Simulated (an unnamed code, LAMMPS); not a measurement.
# Glassy 75SiO2-11Al2O3-11K2O-2BeO (mol %) (141 atoms): a short ab initio trajectory, part 2 of 2

Wanted: a short trajectory of glassy 75SiO2-11Al2O3-11K2O-2BeO (mol %) (141 atoms) with its pair distributions.

unnamed code; Kohn-Sham DFT, r2SCAN, PAW (set soft_2), plane waves.

The cell: 33 Si, 10 Al, 10 K, 1 Be and 87 O. The quench rate of 50 K/ps is orders of magnitude faster than experiment. The starting topology of bonds comes from the classical model. Only the Γ point is sampled, in a cell whose shortest periodic width is 12 Å.

So far. Step 3 (Dynamics at 900 K): Over the second half of 49 fs the temperature averages 818 K, rising from about 737 to 869 K (means over the first and last quarter of that half). From first frame to last Be has the largest mean square displacement, 0.21 Å² at the end; the farthest move is 0.62 Å. The run spans 0.05 ps, too short for its means to be equilibrium values.

### Step 4. Distances and neighbours late in the run

The g(r) is a mean over the second half.

Density 2.54 g/cm³, 13.83 Å³ an atom.

Mean of 14 frames. g(r), total and by pair (bins of 0.2 Å):

```
r (Å)  total   O-O  O-Si  O-Al   O-K  O-Be  Si-Si
 1.30   0.02  0.00  0.00  0.00  0.00  2.41   0.00
 1.50   1.19  0.00  3.94  0.00  0.00  6.02   0.00
 1.70   3.36  0.00  9.37  7.47  0.00  0.00   0.00
 1.90   0.33  0.00  0.05  3.63  0.00  0.00   0.00
 2.10   0.01  0.00  0.00  0.09  0.00  0.00   0.00
 2.30   0.06  0.02  0.00  0.16  0.34  0.72   0.00
 2.50   0.89  1.97  0.00  0.00  1.48  0.61   0.00
 2.70   1.69  3.91  0.00  0.00  1.84  0.18   0.18
 2.90   0.88  1.41  0.05  0.14  1.75  0.46   1.75
 3.10   0.99  0.75  0.35  0.47  1.40  1.30   4.03
 3.30   0.92  0.71  0.87  0.68  0.88  1.34   1.01
 3.50   0.85  0.63  0.96  1.08  1.01  1.39   0.10
 3.70   0.91  0.64  1.30  1.18  0.85  1.04   0.21
 3.90   1.16  0.67  1.73  1.86  0.72  2.00   0.40
 4.10   1.14  0.64  1.81  1.67  0.87  1.30   0.72
 4.30   1.16  0.75  1.67  1.55  1.10  0.14   1.46
 4.50   0.96  0.91  0.96  1.13  1.00  1.14   1.11
 4.70   0.96  1.10  0.69  0.68  1.40  0.55   1.35
 4.90   1.06  1.50  0.62  0.70  1.31  1.20   0.82
 5.10   1.03  1.34  0.63  0.64  1.03  1.19   1.46
 5.30   1.01  1.34  0.61  0.70  1.15  1.40   1.03
 5.50   0.97  1.10  0.84  0.87  0.92  0.84   0.69
 5.70   0.92  0.91  0.97  1.09  0.57  0.83   0.85
 5.90   0.97  0.80  1.17  1.01  0.91  0.84   0.99
 6.10   0.99  0.81  1.20  1.32  0.86  0.90   0.62
```

### Step 5. Single point at the last frame

The last frame is solved once more, with the analyses that the dynamics left out.

The input, input.yaml:

```yaml
crystal:
  lattice:
    - [12.49439, 0.0, 0.0]
    - [0.0, 12.49439, 0.0]
    - [0.0, 0.0, 12.49439]
  atoms:
    - { symbol: Si, position: [0.70374, 0.94531, 0.00504] }
    - { symbol: Si, position: [0.94091, 0.1013, 0.60212] }
    - { symbol: Si, position: [0.41482, 0.7845, 0.82376] }
    - { symbol: Si, position: [0.69079, 0.73484, 0.38261] }
    - { symbol: Si, position: [0.96686, 0.55424, 0.51453] }
    - { symbol: Si, position: [0.97025, 0.0629, 0.82623] }
    - { symbol: Si, position: [0.2522, 0.40285, 0.43119] }
    - { symbol: Si, position: [0.20534, 0.82165, 0.35951] }
    - { symbol: Si, position: [0.05286, 0.88787, 0.55035] }
    - { symbol: Si, position: [0.64009, 0.31905, 0.53646] }
    - { symbol: Si, position: [0.24147, 0.17309, 0.15235] }
    - { symbol: Si, position: [0.82089, 0.60338, 0.21961] }
    - { symbol: Si, position: [0.13208, 0.58932, 0.32786] }
    - { symbol: Si, position: [0.44475, 0.21442, 0.02544] }
    - { symbol: Si, position: [0.83234, 0.74921, 0.59495] }
    - { symbol: Si, position: [0.38516, 0.90729, 0.46809] }
    - { symbol: Si, position: [0.29234, 0.11696, 0.51994] }
    - { symbol: Si, position: [0.04198, 0.71687, 0.88472] }
    - { symbol: Si, position: [0.30648, 0.08071, 0.75695] }
    - { symbol: Si, position: [0.43845, 0.62315, 0.00777] }
    - { symbol: Si, position: [0.80112, 0.1761, 0.11382] }
    - { symbol: Si, position: [0.09702, 0.53745, 0.7293] }
    - { symbol: Si, position: [0.45797, 0.41486, 0.87512] }
    - { symbol: Si, position: [0.66889, 0.70551, 0.03494] }
    - { symbol: Si, position: [0.19431, 0.85755, 0.75978] }
    - { symbol: Si, position: [0.68946, 0.08185, 0.57124] }
    - { symbol: Si, position: [0.84108, 0.22948, 0.8988] }
    - { symbol: Si, position: [0.70803, 0.98028, 0.33204] }
    - { symbol: Si, position: [0.44837, 0.26927, 0.39697] }
    - { symbol: Si, position: [0.45342, 0.97733, 0.00464] }
    - { symbol: Si, position: [0.0491, 0.37671, 0.91653] }
    - { symbol: Si, position: [0.58608, 0.4995, 0.68733] }
    [... 103 atom lines left out ...]
    - { symbol: O, position: [0.93889, 0.81628, 0.56345] }
    - { symbol: O, position: [0.52024, 0.25579, 0.29687] }
    - { symbol: O, position: [0.80409, 0.6964, 0.30496] }
    - { symbol: O, position: [0.02101, 0.00965, 0.55658] }
    - { symbol: O, position: [0.05133, 0.51734, 0.60851] }
    - { symbol: O, position: [0.03509, 0.65208, 0.77349] }
kpoints:
  mp_grid: { grid: [1, 1, 1] }
hamiltonian:
  xc: r2scan
scf:
  occupations: { method: gaussian, width: 0.05 }
output:
  forces: true
  stress: true
  populations: intrinsic
  dos:
    method: { smearing: { sigma: 0.1 } }
    de: 0.1
    projected: { site_lists: { Al: [Al], Be: [Be], K: [K], O: [O], Si: [Si] } }
  eigenvalues: true
  write_density: true
  write_potential: true
  volumetric_format: npy
  elf: true
```

Command:

```console
$ dft run input.yaml --threads 4 --pin off --max-ram 8192MiB --backend cpu --events-out ev --progress --plain --runs-dir out
```

The program printed:

```text
[...]
Crystal: 141 atoms, lattice volume = 1950.496 Å³
Basis set: ecut = 500 eV, 49509 PW (Γ), exchange–correlation on 384×384×384 points (64 copies of the dense FFT grid, shifted against one another)
Bands: 529, of which v1, the nominal top of the filled ones, is band 388 counted from 1 (387 counted from 0)
Symmetry: 1 space group operations
[...]
k-points: 1
[...]
SCF iter   1: F=—  HF=-91647.807169 eV  |F-HF|=—  |Δ(HF+E_count)|=         —  Δρ=7.26e-3  dr2=1.17e0  dr2_τ=1.06e1  ethr=1.77e-3  ⟨swp⟩=5.0  Hψ=2304  notcnv=0  defer=125
[...]
SCF iter  10: F=-91651.589712 eV  HF=-91651.589712 eV  |F-HF|=5.52e-9  |Δ(HF+E_count)|=   5.40e-8  Δρ=1.20e-6  dr2=2.76e-8  dr2_τ=3.39e-9  ethr=1.29e-11  ⟨swp⟩=22.0  Hψ=4809  notcnv=0
SCF 1 converged in 10 iterations: F = -91651.589712 eV  dr2 = 2.76e-8
[...]
SCF converged after 10 iterations
Free energy (F): -91651.589712 eV
[...]
Internal energy: -91651.589712 eV  (E = F + TS)
E sigma→0 (E₀):  -91651.589712 eV
Fermi energy:    5.701225 eV
[...]
--- Forces (eV/Å), atoms counted from 1 ---
  atom   1  Si    -2.04346872     2.04042634     1.31521045
  atom   2  Si     0.37870251     1.59330265    -1.61044823
  atom   3  Si     1.02347835     1.37285813     2.60867036
  atom   4  Si     3.61097792    -1.19545577     0.72428925
  atom   5  Si    -1.68594376    -0.82464246    -0.69418910
  atom   6  Si    -2.62394375    -1.97225322    -1.56947813
  atom   7  Si     0.13824117    -0.02032405     1.03058216
  atom   8  Si    -0.35787834     0.12839292    -0.58399455
  atom   9  Si    -0.47697451    -3.16371149    -0.33462237
  atom  10  Si     1.38552114     1.60176003    -4.25114712
  atom  11  Si     0.41026904     2.08944816    -0.24747318
  atom  12  Si     1.93065126    -0.02230807    -1.42722047
  atom  13  Si     2.45315172     1.37491481    -0.43250428
  atom  14  Si     0.96600788     0.39030826     0.81549508
[...]
atom 140  O     -0.67513217    -0.42236320     0.30019364
  atom 141  O      0.93288962    -2.68091290     0.13991726
  max |Σ_I F_I| component: 1.27e-4 eV/Å
--- Stress (GPa, compression-positive) ---
       -0.242145      -1.603285       1.624240
       -1.603307       0.805403      -1.085122
        1.624246      -1.085142      -0.742702
  P = ⅓ Tr σ = -0.0598 GPa (-0.598 kbar)
--- Band table (eV) ---
[...]
--- intrinsic populations: 141 sites ---
  site symbol       q [e]
     0     Si      2.2156
     1     Si      2.2136
     2     Si      2.1977
[...]
140      O      6.8913
  spilling = 0.000000 (of n_electrons = 776.000000)
```

Elapsed: 1.7 min, on 4 threads of Arm Neoverse V2, shared host; peak memory 5.9 GiB.

Numbers from this run:

* free energy: -91651.5897 eV
* free energy per atom: -650.0113 eV/atom
* SCF cycles: 10
* pressure: -0.05981 GPa
* r.m.s. force component: 1.333 eV/Å
* longest force: 5.084 eV/Å
* Fermi energy: 5.701 eV
* gap (highest filled to lowest empty level): 3.578 eV

Neighbours are counted within 2.12 Å (O-Si), 2.17 Å (O-Al), 3.52 Å (O-K), 1.98 Å (O-Be), cutoffs set anew for this text.

Length of the force by element and coordination:

```csv
element,coordination,atoms,mean length of the force (eV/Å),spread,least,most
Al,all,10,2.61,1.06,1.15,4.53
Be,all,1,2.03,0,2.03,2.03
K,all,10,0.672,0.356,0.221,1.32
K,6,1,0.624,0,0.624,0.624
K,7,7,0.686,0.404,0.221,1.32
K,11,1,0.400,0,0.400,0.400
K,12,1,0.893,0,0.893,0.893
O,all,87,1.87,0.847,0.374,4.71
O,2,26,2.00,0.750,0.717,3.51
O,3,45,1.95,0.899,0.374,4.71
O,4,15,1.42,0.708,0.674,2.97
O,5,1,1.66,0,1.66,1.66
Si,all,33,2.77,1.15,0.697,5.08
```

Intrinsic-atomic-orbital charges by element and coordination:

| element | coordination | atoms | mean charge (e) | spread | least | most |
| --- | --- | --- | --- | --- | --- | --- |
| Al | all | 10 | 1.39 | 0.0233 | 1.36 | 1.42 |
| Be | all | 1 | 1.65 | 0 | 1.65 | 1.65 |
| K | all | 10 | 0.899 | 0.0058 | 0.892 | 0.910 |
| K | 6 | 1 | 0.896 | 0 | 0.896 | 0.896 |
| K | 7 | 7 | 0.900 | 0.0061 | 0.892 | 0.910 |
| K | 11 | 1 | 0.892 | 0 | 0.892 | 0.892 |
| K | 12 | 1 | 0.902 | 0 | 0.902 | 0.902 |
| O | all | 87 | -0.957 | 0.0571 | -1.21 | -0.884 |
| O | 2 | 26 | -0.929 | 0.026 | -0.983 | -0.891 |
| O | 3 | 45 | -0.961 | 0.0588 | -1.21 | -0.884 |
| O | 4 | 15 | -0.989 | 0.0705 | -1.17 | -0.921 |
| O | 5 | 1 | -0.959 | 0 | -0.959 | -0.959 |
| Si | all | 33 | 1.78 | 0.0341 | 1.70 | 1.84 |

Density of states as counts of states in windows of 1 eV (from the Fermi level), total and the larger projections:

```csv
from (eV),to (eV),total,O p,Si p,K p
-18,-16,0.0,0.0,0.0,0.0
-16,-15,6.0,0.0,0.0,6.0
-15,-14,39.4,0.5,0.1,38.5
-14,-13,14.6,0.3,0.1,14.2
-13,-12,10.8,7.3,0.5,0.1
-12,-11,16.1,11.1,0.9,0.0
-11,-10,22.5,16.1,2.0,0.0
-10,-9,31.6,23.9,4.6,0.1
-9,-8,45.3,35.3,6.4,0.1
-8,-7,50.2,40.3,5.4,0.1
-7,-6,73.7,63.5,4.2,0.1
-6,-5,92.3,84.5,2.7,0.2
-5,-4,92.0,86.5,1.7,0.1
-4,-3,73.0,69.7,1.0,0.1
-3,-2,11.2,10.6,0.2,0.0
-2,-1,3.3,3.1,0.1,0.0
-1,1,0.0,0.0,0.0,0.0
1,2,2.0,0.1,0.1,0.0
2,3,3.1,0.3,0.4,0.0
3,4,14.6,1.6,2.1,0.0
4,5,29.8,2.9,6.5,0.0
```

Between -26 and -18 eV lie 174 more states.

The levels nearest the highest filled one (over half full), pooled over k-points and spins:

```
level less the highest filled one (eV)  occupation
                                 -1.04           2
                                -0.882           2
                                -0.726           2
                                -0.437           2
                                -0.165           2
                                     0           2
                                  3.58           0
                                  4.57           0
                                  4.82           0
                                  4.91           0
                                  4.93           0
                                  5.19           0
```

Valence density in the ac plane at fractional y = 0.161, with atoms of Si and Al and K and O within 0.2 Å of it. It is the smooth field of the valence electrons, not physical close to the nuclei.

Ten steps, logarithmic in the rise over the least value, from '0' (0.0 e/Å³) to '9' (6.5 e/Å³), each cell a mean:
```
01223333321124554311000000122332100
12333224543212333110000000123565321
12333346887421111012221001124676431
11222247998521000136775311123455322
32100125776421000258887521111222233
64200012333321000257887410000012467
86310001244432100124554200000012589
64210002468863100001112111011112467
32100012589973100000134542223322344
42101222367752100000257764333333455
63223676544433210000246764222223577
64236999643456653100123432110113567
43235898643579974200001111000001344
22223454322468974200000000000000112
44432111001234542110000000000000113
77642100000111111111100000000001235
88742000123321001222211111100001235
66532111345532001222211222221112234
33222223456542000111111234432224444
32112333345431000122211234443357886
31112333223332111234432223332468997
21001345433333222356653112322346664
00012455432223333456642112333322221
00012454321124554333321001223211000
```
Columns run along a (12.5 Å), rows up along c (12.5 Å). Atoms in or near the plane, at fractional coordinates: Si at (0.24, 0.15), Si at (0.80, 0.11), Al at (0.60, 0.21), K at (0.59, 0.79), O at (0.40, 0.46), O at (0.26, 0.85), O at (0.18, 0.50), O at (0.93, 0.15), O at (0.30, 0.65).

Electrostatic potential energy in the ac plane at fractional y = 0.161, with atoms of Si and Al and K and O within 0.2 Å of it. With pseudopotentials it is smooth inside the atoms' cores, unlike the true potential.

Values in eV, 13 rows by 16 columns, each cell a mean:
```
  8  -3 -36 -26   4   8   3   0   6   9   9   9   5   0   4   8
  6   2 -15 -23 -26   6   9   8   4  -3   4   9   5  -8  -3   5
  5   7   6  -1 -14   1   6   7 -11 -37 -14   8  10   7   6   2
 -9   8   7   6  -1   0   7   8   2 -11   0   9  10  10   7 -23
  4   8   8   8 -23 -19   9   9   9   8   3   5   9   8  -1  -7
  4   9   3   0 -14  -7   7  10   9   7 -16  -3   7   7  -2 -14
  1  -2 -25 -24 -20 -17 -21   4   9   9   7   7   9  10   8  -2
 -4 -10   1   7   6   2 -16   3   8   9  10  10  10   9   8   7
-18  -1   8  10  10  10   9   8   8   7   8  10   9   6   2   4
 -8   5   8   6   3   6  10   9   1  -7  -5   7   9   6   3   3
  2   6   3 -26 -26   3   9   8  -1  -7  -7   3  -8  -7 -13 -13
  9   8   3 -21 -20   3   4   3   2  -2   5  -1 -34 -31 -13  -8
  9   6  -1  -1   5   6  -8 -17   2   7  10   7  -2  -2   7  10
```
Columns run along a (12.5 Å; values clipped at the 3rd and 97th percentile), rows up along c (12.5 Å). Atoms in or near the plane, at fractional coordinates: Si at (0.24, 0.15), Si at (0.80, 0.11), Al at (0.60, 0.21), K at (0.59, 0.79), O at (0.40, 0.46), O at (0.26, 0.85), O at (0.18, 0.50), O at (0.93, 0.15), O at (0.30, 0.65).

Mean intrinsic-atomic-orbital charges: Al +1.39, Be +1.65, K +0.90, O -0.96, Si +1.78 e.

The surroundings of O108, which has 4 bonded neighbours where the commonest count for O is 3, nearest first, numbered as they follow in the input and with coordinates relative to it.

| atom | x | y | z | distance (Å) | bonds | intrinsic-atomic-orbital charge (e) | Fx | Fy | Fz (eV/Å) |
| --- | --- | --- | --- | --- | --- | --- | --- | --- | --- |
| O108 | 0.00 | 0.00 | 0.00 | 0.00 | 4 | -1.17 | 1.07 | -0.03 | -0.39 |
| Si27 | 1.18 | -0.51 | 0.94 | 1.59 | 4 | 1.71 | -2.58 | 3.52 | -2.60 |
| K51 | -1.97 | -1.33 | -0.40 | 2.41 | 7 | 0.89 | -0.34 | 0.45 | 0.70 |
| O129 | 0.64 | -0.11 | 2.39 | 2.47 | 3 | -0.93 | 0.07 | -0.64 | 2.25 |
| O64 | 2.46 | 0.48 | 0.59 | 2.57 | 5 | -0.96 | 0.98 | 0.86 | 1.02 |
| O73 | 1.53 | -2.03 | 0.83 | 2.67 | 2 | -0.93 | 0.50 | -1.25 | 0.59 |
| K52 | 0.09 | 2.50 | 1.26 | 2.80 | 7 | 0.91 | -0.11 | -0.26 | -0.13 |
| K48 | 1.43 | 1.00 | -2.20 | 2.81 | 11 | 0.89 | 0.02 | -0.18 | 0.36 |
| O58 | -2.20 | 2.30 | -0.18 | 3.19 | 3 | -0.95 | -0.97 | -1.70 | 1.55 |
| O91 | -1.05 | 1.83 | -2.54 | 3.30 | 3 | -0.92 | -0.95 | -0.13 | 0.27 |
| O84 | -1.11 | -0.85 | -3.03 | 3.34 | 4 | -0.95 | -1.36 | 1.18 | 1.32 |
| O101 | 2.93 | -1.68 | -1.29 | 3.62 | 4 | -0.95 | 0.80 | 0.34 | 0.00 |
| O122 | 0.83 | -2.31 | -2.72 | 3.66 | 3 | -0.92 | 1.81 | -0.86 | 0.08 |

The column of bonds counts only the pairs O-Si within 2.12 Å, O-Al within 2.17 Å, O-K within 3.52 Å, O-Be within 1.98 Å; other neighbours, such as metal atoms beside each other in a compound, aren't counted, and periodic images can show an atom twice.

### Step 6. Results

- mean temperature, second half: 818 K
- temperature swing, second half: 57.09 K
- free energy per atom: -650.0113 eV/atom
- pressure: -0.05981 GPa
- r.m.s. force component: 1.333 eV/Å
- gap (highest filled to lowest empty level): 3.578 eV
- wall time of the 2 DFT runs: 42 min

What this shows: Over the second half of 49 fs the temperature averages 818 K, rising from about 737 to 869 K (means over the first and last quarter of that half). The run spans 0.05 ps, too short for its means to be equilibrium values. The highest filled and lowest empty levels differ by 3.58 eV (at Γ alone); a semilocal functional tends to put such gaps too low. In a disordered cell it changes from sample to sample, and tail or defect levels can set it.

**Limits.** The pressure of a single frame lacks the kinetic term, about 0.82 GPa here.

[Logs are printed without paths, hosts, clocks, repeated set-up lines and the standing remarks that a program may print on its own settings, such as how far it seeks lower states.]

[Hosts, paths, dates, database ids (printed as entryN), source tags and the programs' standing remarks are cut or masked in the printed files.]
